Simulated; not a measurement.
## SrHfO3 (model cell, started as cubic perovskite with Hf in the octahedra), mode at q = (-0.5, -0.5, -0.5) of 175.8i cm⁻¹, pattern of space group no. 140: energy from the parent against largest atomic shift, fitted and tested on a withheld row

System: SrHfO3 (model cell, started as cubic perovskite with Hf in the octahedra), mode at q = (-0.5, -0.5, -0.5) of 175.8i cm⁻¹, pattern of space group no. 140, 2 Sr, 2 Hf and 6 O in the cell. Cell as run: a = 5.807, b = 5.807, c = 5.807 Å, angles 90.0, 60.0, 60.0°, 10 atoms. From the study “What SrHfO3 (model cell, started as cubic perovskite with Hf in the octahedra) distorts into”.

Method: DFT PBEsol, scalar-relativistic, plane waves, PAW; PAW set soft_1. Settings shared by all rows: cutoff 420 eV. Each path keeps the symmetry of its pattern, so a lower phase may lie along a pattern not tried. Spin-orbit coupling is left out, which can matter for the heavy elements here. The starting cell was built on a prototype and not taken from a measurement, so the phase need not exist.

The table, with one value held back:

```tsv
largest atomic shift (Å)	energy from the parent (meV/atom)
0	0.00
0.04	-0.58
0.08	-2.28
0.14	-6.69
0.22	-14.96
0.32	-25.80
0.45	?
0.6	-6.55
```

Q: What energy from the parent should the row at largest atomic shift = 0.45 Å hold? Fit a suitable law to the other rows.

**Law.** Measured from the parent, where it is zero, the energy is expanded in even powers of the amplitude, as for a mode whose two signs are alike. In symbols, E = c2 u² + c4 u⁴ + c6 u⁶, with energy from the parent in meV/atom.

**Fit.** Least squares on 6 rows gives c2 = -362.994, c4 = 1134.88 and c6 = -491.954.

```tsv
largest atomic shift (Å)	computed	fit	computed − fit
0.04	-0.58	-0.578	-0.002
0.08	-2.28	-2.277	-0.003
0.14	-6.69	-6.682	-0.008
0.22	-14.96	-14.966	0.006
0.32	-25.80	-25.799	-0.001
0.6	-6.55	-6.550	0.000
```

The quadratic term is negative, so the parent is unstable along this mode; the fit's minimum lies at u = 0.426 Å, 31.4 meV/atom down.

**Prediction.** At largest atomic shift = 0.45 Å the law predicts -31.054 meV/atom. The computed value is -31.33 meV/atom, 0.276 below the prediction (0.9 % of it). The row lies between fitted rows, so this is an interpolation. The miss is 64 times the rms residual of the fit, 0.004.

Measured cost of this study's runs, whether or not they are used above (PBEsol, SrHfO3, cutoff 420 eV), all on 4 threads of Arm Neoverse V1, shared host:

| run | atoms | k-mesh | q-mesh | runs | wall time |
| --- | --- | --- | --- | --- | --- |
| SCF | 5 | 4×4×4 | – | 1 | 0.89 s |
| cell relaxation | 5 | 6×6×6 | – | 1 | 7.2 s |
| cell relaxation | 5 | 8×8×8 | – | 1 | 3.8 s |
| DFPT phonons | 5 | 8×8×8 | – | 1 | 90 s |
| DFPT phonons | 5 | 8×8×8 | 4×4×4 | 1 | 18 min |
| SCF | 10 | 6×6×6 | – | 8 | 3.6 to 7.1 s each |

[Logs are printed without paths, hosts, clocks, repeated set-up lines and the standing remarks that a program may print on its own settings, such as how far it seeks lower states.]

[Hosts, paths, dates, database ids (printed as entryN), source tags and the programs' standing remarks are cut or masked in the printed files.]
